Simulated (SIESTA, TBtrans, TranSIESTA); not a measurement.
# Transport through 4 layers of MgO(001) between Pd(100) leads (relaxed at zero bias, lead layers held), part 2 of 4

Aim: how much does the transmission of 4 layers of MgO(001) between Pd(100) leads (relaxed at zero bias, lead layers held) hang on the level of theory, and what does each level cost? The current runs along the third cell vector; the first and last atoms are layers of the leads.

SIESTA 5.4.2, TranSIESTA 5.4.2 and TBtrans 5.4.2; PBE, numerical atomic orbitals (DZP), PseudoDojo norm-conserving files converted to PSML; other levels are named step by step (the session's first sound run).

So far. Step 2 (Relaxation with the leads held): The path lists 5 of the run's 6 geometries; the energy of the last one is missing from the table. From the first geometry to the last the energy changes by -0.273 eV. Step 3 (Bulk run of the lead): SIESTA lists orbital radii in bohr. The longest on the lead's atoms, 7.50 bohr, is 3.97 Å, so two such orbitals overlap up to 7.94 Å; the nearest atoms of layers two apart are 10.05 Å apart.

In doubt: a PseudoDojo file used here is known to give poor structures and forces, which bears on pressures, cells, forces and phonons.

**4. Self-consistent junction, 0 V**

This step: PBE, numerical atomic orbitals (DZP), PseudoDojo norm-conserving files converted to PSML; open system by non-equilibrium Green functions (TranSIESTA 5.4.2).

System of this step: 4 layers of MgO(001) between Pd(100) leads as built, then relaxed. The cell holds 20 atoms: 12 Pd, 4 O and 4 Mg. Its edges and angles: a = 2.786 Å, b = 2.786 Å, c = 32.510 Å, α = 90.0°, β = 90.0°, γ = 90.0°. Regions: left electrode layer, 4 atoms (4 Pd); scattering region, 12 atoms (4 Pd, 4 O and 4 Mg); right electrode layer, 4 atoms (4 Pd). The structure's axis is c.

The scattering region is made self-consistent with the leads attached; the density comes from a contour in the complex plane, and the charge is free to flow in or out.

The input, DEV.fdf:

```
SystemLabel DEV
NumberOfAtoms 20
NumberOfSpecies 3
%block ChemicalSpeciesLabel
  1 46 Pd
  2 8 O
  3 12 Mg
%endblock ChemicalSpeciesLabel
LatticeConstant 1.0 Ang
%block LatticeVectors
  2.786001 0.000000 0.000000
  0.000000 2.786001 0.000000
  0.000000 0.000000 32.510000
%endblock LatticeVectors
AtomicCoordinatesFormat Ang
%block AtomicCoordinatesAndAtomicSpecies
  0.000000 0.000000 0.985000 1
  1.393000 1.393000 2.955000 1
  0.000000 0.000000 4.925000 1
  1.393000 1.393000 6.895000 1
  -0.000000 -0.000000 8.796777 1
  1.393000 1.393000 10.737979 1
  1.393000 1.393000 13.068219 2
  -0.000000 -0.000000 12.987343 3
  -0.000000 -0.000000 15.179136 2
  1.393000 1.393000 15.191877 3
  1.393000 1.393000 17.330847 2
  -0.000000 -0.000000 17.318040 3
  -0.000000 -0.000000 19.441815 2
  1.393000 1.393000 19.522563 3
  -0.000000 -0.000000 21.772020 1
  1.393000 1.393000 23.713238 1
  0.000000 0.000000 25.615000 1
  1.393000 1.393000 27.585000 1
  0.000000 0.000000 29.555000 1
  1.393000 1.393000 31.525000 1
%endblock AtomicCoordinatesAndAtomicSpecies
XC.Functional GGA
XC.Authors PBE
PAO.BasisSize DZP
PAO.EnergyShift 0.01 Ry
PAO.SplitNorm 0.15
Mesh.Cutoff 300 Ry
ElectronicTemperature 300 K
Spin non-polarized
MaxSCFIterations 200
SCF.MustConverge true
SCF.DM.Tolerance 0.002
SCF.H.Tolerance 0.03 eV
TS.SCF.DM.Tolerance 0.0001
TS.SCF.H.Tolerance 2.205e-04 Ry
SCF.Mixer.Method Pulay
SCF.Mixer.Weight 0.05
SCF.Mixer.History 10
WriteMullikenPop 1
%block kgrid.MonkhorstPack
  10 0 0 0.0
  0 10 0 0.0
  0 0 2 0.0
%endblock kgrid.MonkhorstPack
%block TS.Elecs
  Left
  Right
%endblock TS.Elecs
%block TS.Elec.Left
  HS ELEC.TSHS
  DM-init bulk
  chemical-potential Left
  semi-inf-direction -A3
  electrode-position 1
  bulk true
  Eta 0.0001 eV
  Out-of-core true
  tbt.Out-of-core false
%endblock TS.Elec.Left
%block TS.Elec.Right
  HS ELEC.TSHS
  DM-init bulk
  chemical-potential Right
  semi-inf-direction +A3
  electrode-position end -1
  bulk true
  Eta 0.0001 eV
  Out-of-core true
  tbt.Out-of-core false
%endblock TS.Elec.Right
%block TS.ChemPots
  Left
  Right
%endblock TS.ChemPots
%block TS.ChemPot.Left
  mu V/2
  contour.eq
    begin
      C-Left
      T-Left
    end
%endblock TS.ChemPot.Left
%block TS.Contour.C-Left
  part circle
  from -110.0 eV + V/2 to -10 kT + V/2
  points 40
  method g-legendre
%endblock TS.Contour.C-Left
%block TS.Contour.T-Left
  part tail
  from prev to inf
  points 10
  method g-fermi
%endblock TS.Contour.T-Left
%block TS.ChemPot.Right
  mu -V/2
  contour.eq
    begin
      C-Right
      T-Right
    end
%endblock TS.ChemPot.Right
%block TS.Contour.C-Right
  part circle
  from -110.0 eV - V/2 to -10 kT - V/2
  points 40
  method g-legendre
%endblock TS.Contour.C-Right
%block TS.Contour.T-Right
  part tail
  from prev to inf
  points 10
  method g-fermi
%endblock TS.Contour.T-Right
TS.Elecs.Neglect.Principal true
TS.Contours.Eq.Pole 2.5 eV
%block TS.Contours.nEq
  neq
%endblock TS.Contours.nEq
%block TS.Contour.nEq.neq
  part line
  from -|V|/2 - 5 kT to |V|/2 + 5 kT
  delta 0.02 eV
  method mid-rule
%endblock TS.Contour.nEq.neq
Diag.ParallelOverK true
SaveElectrostaticPotential true
DM.UseSaveDM true
SolutionMethod transiesta
TS.Voltage 0 eV
TS.SCF.dQ.Converge false
TS.Contours.nEq.Eta 0.005 eV
```

On the command line:

```bash
$ OMP_NUM_THREADS=1 mpirun -n 4 siesta DEV.fdf > dzp.scf0.out
```

Output:

```text
[set-up: chosen lines alone; mixer, timer, moment and ruler lines and repeats of a warning are left out throughout]
                           *  WELCOME TO SIESTA  *
reinit: Reading from file DEV.fdf
reinit: System Label: DEV
Semicore shell(s) with  8 electrons included in the valence for Pd
Semicore shell(s) with  8 electrons included in the valence for Mg
# WARNING: This information might be incomplete!
siesta: System type = bulk
initatomlists: Number of atoms, orbitals, and projectors:     20   316   300
redata: Spin configuration                          = none
redata: Mesh Cutoff                                 =   300.0000 Ry
redata: Max. number of SCF Iter                     =      200
Total number of electrons:   280.000000
siesta: k-grid: Number of k-points = 116
Electrode: Left has very few k-points in the semi-infinite direction, at least 20 is recommended.
ts: Voltage                                         =    0.0000 Volts
ts: Electronic temperature                          =  300.000000 K
ts: Solution method                                 =    BTD
ts:           >> Electrodes <<
ts: >> Left
ts:   Semi-infinite direction for electrode         = negative wrt. E3
ts:   Chemical shift                                =    0.000000 eV
ts:   Electronic temperature                        =  300.000000 K
ts:   Bulk H, S in electrode region                 =    T
ts: >> Right
ts:   Semi-infinite direction for electrode         = positive wrt. E3
ts:   Chemical shift                                =    0.000000 eV
ts:   Electronic temperature                        =  300.000000 K
ts:   Bulk H, S in electrode region                 =    T
ts:            >> Residual contour <<
ts:    Number of poles                              =   16
ts:          >> Equilibrium contour <<
 Left principal cell is perfect!
 Right principal cell is perfect!
Attempting to read DM, EDM from TSDE file... Failed...
Attempting to read DM from file... Failed...
transiesta: Initialization run using siesta
InitMesh: MESH = 30 x 30 x 360 = 324000
InitMesh: Mesh cutoff (required, used) =   300.000   320.466 Ry
[...]
iscf     Eharris(eV)        E_KS(eV)     FreeEng(eV)     dDmax    Ef(eV) dHmax(eV)
   scf:    1   -52378.868103   -52486.226215   -52486.281044  1.433848 -4.857187 44.037421
   scf:    2   -51038.842669   -52038.027840   -52038.063734  0.449828 -4.171026315.609285
   scf:    3   -52376.163668   -52485.956137   -52486.017264  0.375825 -5.064420 47.496403
   scf:    4   -52481.042891   -52487.727000   -52487.782727  0.063058 -4.972195 40.961343
   scf:    5   -52416.229709   -52471.669177   -52471.730063  0.121908 -5.089751 69.684681
   scf:    6   -52484.370933   -52490.212397   -52490.272936  0.062169 -5.128468 44.233170
   scf:    7   -52498.195670   -52498.706181   -52498.767752  0.079201 -5.384294 10.754592
   scf:    8   -52499.034747   -52499.047108   -52499.108753  0.017572 -5.406137  6.107531
   scf:    9   -52499.658808   -52499.785041   -52499.845818  0.057728 -5.480990  6.003243
   scf:   10   -52484.022117   -52495.385756   -52495.449365  0.112329 -5.671636 37.678513
   scf:   11   -52499.282245   -52500.378026   -52500.440000  0.083308 -5.724532  3.915303
   scf:   12   -52500.393022   -52500.391741   -52500.454002  0.007109 -5.740204  3.219699
   scf:   13   -52500.442554   -52500.433033   -52500.495361  0.005254 -5.736424  0.638834
   scf:   14   -52500.438504   -52500.437677   -52500.499981  0.005251 -5.731903  1.214339
   scf:   15   -52500.454573   -52500.451461   -52500.513999  0.013627 -5.722849  0.447095
   scf:   16   -52500.453720   -52500.453057   -52500.515655  0.003347 -5.720189  0.103181
   scf:   17   -52500.453227   -52500.453335   -52500.515994  0.002179 -5.717937  0.199642
   scf:   18   -52500.453228   -52500.453534   -52500.516187  0.000860 -5.717523  0.211020
   scf:   19   -52500.453277   -52500.453539   -52500.516193  0.000716 -5.716184  0.147173
   scf:   20   -52500.453761   -52500.453806   -52500.516506  0.001384 -5.715356  0.080573
   scf:   21   -52500.453837   -52500.453833   -52500.516543  0.000280 -5.715855  0.022990
SCF Convergence by DM+H criterion
max |DM_out - DM_in|         :     0.0002796422
max |H_out - H_in|      (eV) :     0.0229895755
SCF cycle converged after 21 iterations
[...]
*  WELCOME TO TRANSIESTA  *
[...]
transiesta: Initializing bulk DM in electrodes.
[...]
transiesta: Charge distribution, target =    280.00000
Total charge                  [Q]  :    280.06303
Device                        [D]  :    135.37253
Left                          [E1] :    71.40285
Left                 / device [C1] :     0.64382
Right                         [E2] :    71.40285
Right                / device [C2] :     0.64383
Other                         [O]  :      0.59715
Excess charge                [dQ]  :  6.30274E-02
ts-q:         D        E1        C1        E2        C2         dQ
ts-q:   136.393    71.403     0.546    71.403     0.547  0.889E+00
[...]
iscf     Eharris(eV)        E_KS(eV)     FreeEng(eV)     dDmax    Ef(eV) dHmax(eV)
ts-scf:    1   -62639.282540   -62645.993708   -62645.993708  0.503721 -5.715855 14.318868
[... further lines left out ...]
ts-q:   135.554    71.403     0.446    71.403     0.461 -0.136E+00
ts-scf:   15   -62640.346941   -62640.906734   -62640.906734  0.006209 -5.715855  7.230574
ts-q:   135.721    71.403     0.460    71.403     0.457  0.413E-01
ts-scf:   16   -62643.697177   -62642.560410   -62642.560410  0.023479 -5.715855  2.391764
ts-q:   135.699    71.403     0.459    71.403     0.458  0.195E-01
ts-scf:   17   -62642.208809   -62642.388911   -62642.388911  0.003059 -5.715855  1.043851
ts-q:   135.670    71.403     0.457    71.403     0.458 -0.120E-01
ts-scf:   18   -62641.704622   -62642.060770   -62642.060770  0.003524 -5.715855  0.741355
ts-q:   135.689    71.403     0.459    71.403     0.457  0.812E-02
ts-scf:   19   -62642.426105   -62642.246390   -62642.246390  0.002745 -5.715855  0.490745
ts-q:   135.679    71.403     0.459    71.403     0.459 -0.126E-02
ts-scf:   20   -62642.113293   -62642.181804   -62642.181804  0.001472 -5.715855  0.104754
ts-q:   135.676    71.403     0.458    71.403     0.458 -0.404E-02
ts-scf:   21   -62642.086694   -62642.134699   -62642.134699  0.000694 -5.715855  0.269287
ts-q:   135.680    71.403     0.459    71.403     0.459  0.116E-03
ts-scf:   22   -62642.200054   -62642.167096   -62642.167096  0.000533 -5.715855  0.016662
ts-q:   135.680    71.403     0.459    71.403     0.459  0.313E-03
ts-scf:   23   -62642.168111   -62642.167584   -62642.167584  0.000120 -5.715855  0.004010
ts-q:   135.680    71.403     0.459    71.403     0.459  0.104E-04
ts-scf:   24   -62642.183426   -62642.175539   -62642.175539  0.000201 -5.715855  0.023805
ts-q:   135.680    71.403     0.459    71.403     0.459  0.396E-03
ts-scf:   25   -62642.189991   -62642.182727   -62642.182727  0.000069 -5.715855  0.003164
ts-q:   135.680    71.403     0.459    71.403     0.459  0.376E-03
ts-scf:   26   -62642.188446   -62642.185589   -62642.185589  0.000031 -5.715855  0.001361
SCF Convergence by DM+H criterion
max |DM_out - DM_in|         :     0.0000307424
max |H_out - H_in|      (eV) :     0.0013613051
     Q(TS) - Q(dev)          :     0.0003758465
SCF cycle converged after 26 iterations
[...]
siesta: E_KS(eV) =           -52498.6951
[...]
Max    4.013701    constrained
[...]
Max    4.013701    constrained
[...]
transiesta: Charge distribution, target =    280.00000
Total charge                  [Q]  :    280.00038
Device                        [D]  :    135.68010
Left                          [E1] :    71.40285
Left                 / device [C1] :     0.45873
Right                         [E2] :    71.40285
Right                / device [C2] :     0.45870
Other                         [O]  :      0.59715
Excess charge                [dQ]  :  3.75847E-04
[...]
siesta: Final energy (eV):
siesta:  Band Struct. =   -9344.798515
siesta:       Kinetic =   19750.875833
siesta:       Hartree =   15986.947858
siesta:         Edftu =       0.000000
siesta:       Eso     =       0.000000
siesta:    Ext. field =       0.000000
siesta:         Exch. =   -7769.235926
siesta:         Corr. =    -468.701345
siesta:     Bulk bias =       0.000000
siesta:   Exch.-corr. =   -8237.937270
siesta:  Ion-electron =  -53709.980580
siesta:       Ion-ion =  -26288.600897
siesta:       Ekinion =       0.000000
siesta: D3 dispersion =       0.000000
siesta:         Total =  -52498.695055
ts:         E-dN  =       0.000000
ts:     Band Stru =   -4608.911943
ts:       Kinetic =    9880.768111
ts:      Ion-elec =  -53983.363391
ts:         Total =  -62642.185589
siesta:         Fermi =      -5.715855
siesta: Atomic forces (eV/Ang):
siesta:      1   -0.000002   -0.000002   -0.004847
siesta:      2    0.000002    0.000002    0.015358
siesta:      3   -0.000003   -0.000002    0.774374
siesta:      4    0.000002    0.000002    3.043143
siesta:      5   -0.000002   -0.000001   -4.013516
siesta:      6    0.000001   -0.000000   -0.299347
siesta:      7    0.000007    0.000012    0.078440
siesta:      8   -0.000008   -0.000011   -0.008783
siesta:      9   -0.000008   -0.000004    0.006736
siesta:     10    0.000010    0.000006   -0.128047
siesta:     11    0.000008    0.000012   -0.006783
siesta:     12   -0.000008   -0.000012    0.128589
siesta:     13   -0.000008   -0.000004   -0.079022
siesta:     14    0.000010    0.000007    0.009428
siesta:     15   -0.000001   -0.000002    0.299166
siesta:     16    0.000002    0.000002    4.013701
siesta:     17   -0.000002   -0.000002   -3.043194
siesta:     18    0.000002    0.000002   -0.774622
siesta:     19   -0.000002   -0.000002   -0.015340
siesta:     20    0.000002    0.000002    0.004873
siesta: ----------------------------------------
siesta:    Tot    0.000002    0.000002    0.000308
[...]
WARNING: BASIS_ENTHALPY and BASIS_HARRIS_ENTHALPY files are deprecated. They will be removed in future releases.
[...]
Mulliken Atomic Populations:
Atom #   charge [q] valence [e]  Species
     1    -0.000000   18.000000  Pd
     2    -0.000196   18.000196  Pd
     3    -0.014026   18.014026  Pd
     4     0.083435   17.916565  Pd
     5    -0.053767   18.053767  Pd
     6    -0.005979   18.005979  Pd
     7    -0.996574    6.996574  O
     8     1.003728    8.996272  Mg
     9    -1.096987    7.096987  O
    10     1.080160    8.919840  Mg
    11    -1.096984    7.096984  O
    12     1.080152    8.919848  Mg
    13    -0.996562    6.996562  O
    14     1.003769    8.996231  Mg
    15    -0.005973   18.005973  Pd
    16    -0.053798   18.053798  Pd
    17     0.083457   17.916543  Pd
    18    -0.014034   18.014034  Pd
    19    -0.000197   18.000197  Pd
    20     0.000000   18.000000  Pd
--------------------
 Total    -0.000376
[...]
Job completed
Job completed
```

Elapsed: 5.6 min, on 4 MPI ranks of Arm Neoverse V1, shared host; peak memory 1 GiB.

This step gave:

- orbitals: 316
- excess charge of the open region: 3.76e-4 e

The open region is not held to a fixed charge; it ends 3.8e-4 electron over neutrality, which is small.

(Part 2 of 4 ends here.)

[Logs are printed without paths, hosts, clocks, repeated set-up lines and the standing remarks that a program may print on its own settings, such as how far it seeks lower states.]

[Hosts, paths, dates, database ids (printed as entryN), source tags and the programs' standing remarks are cut or masked in the printed files.]

[The hand estimate by Mott's formula is printed only where it lies within 25 % of the full integral.]
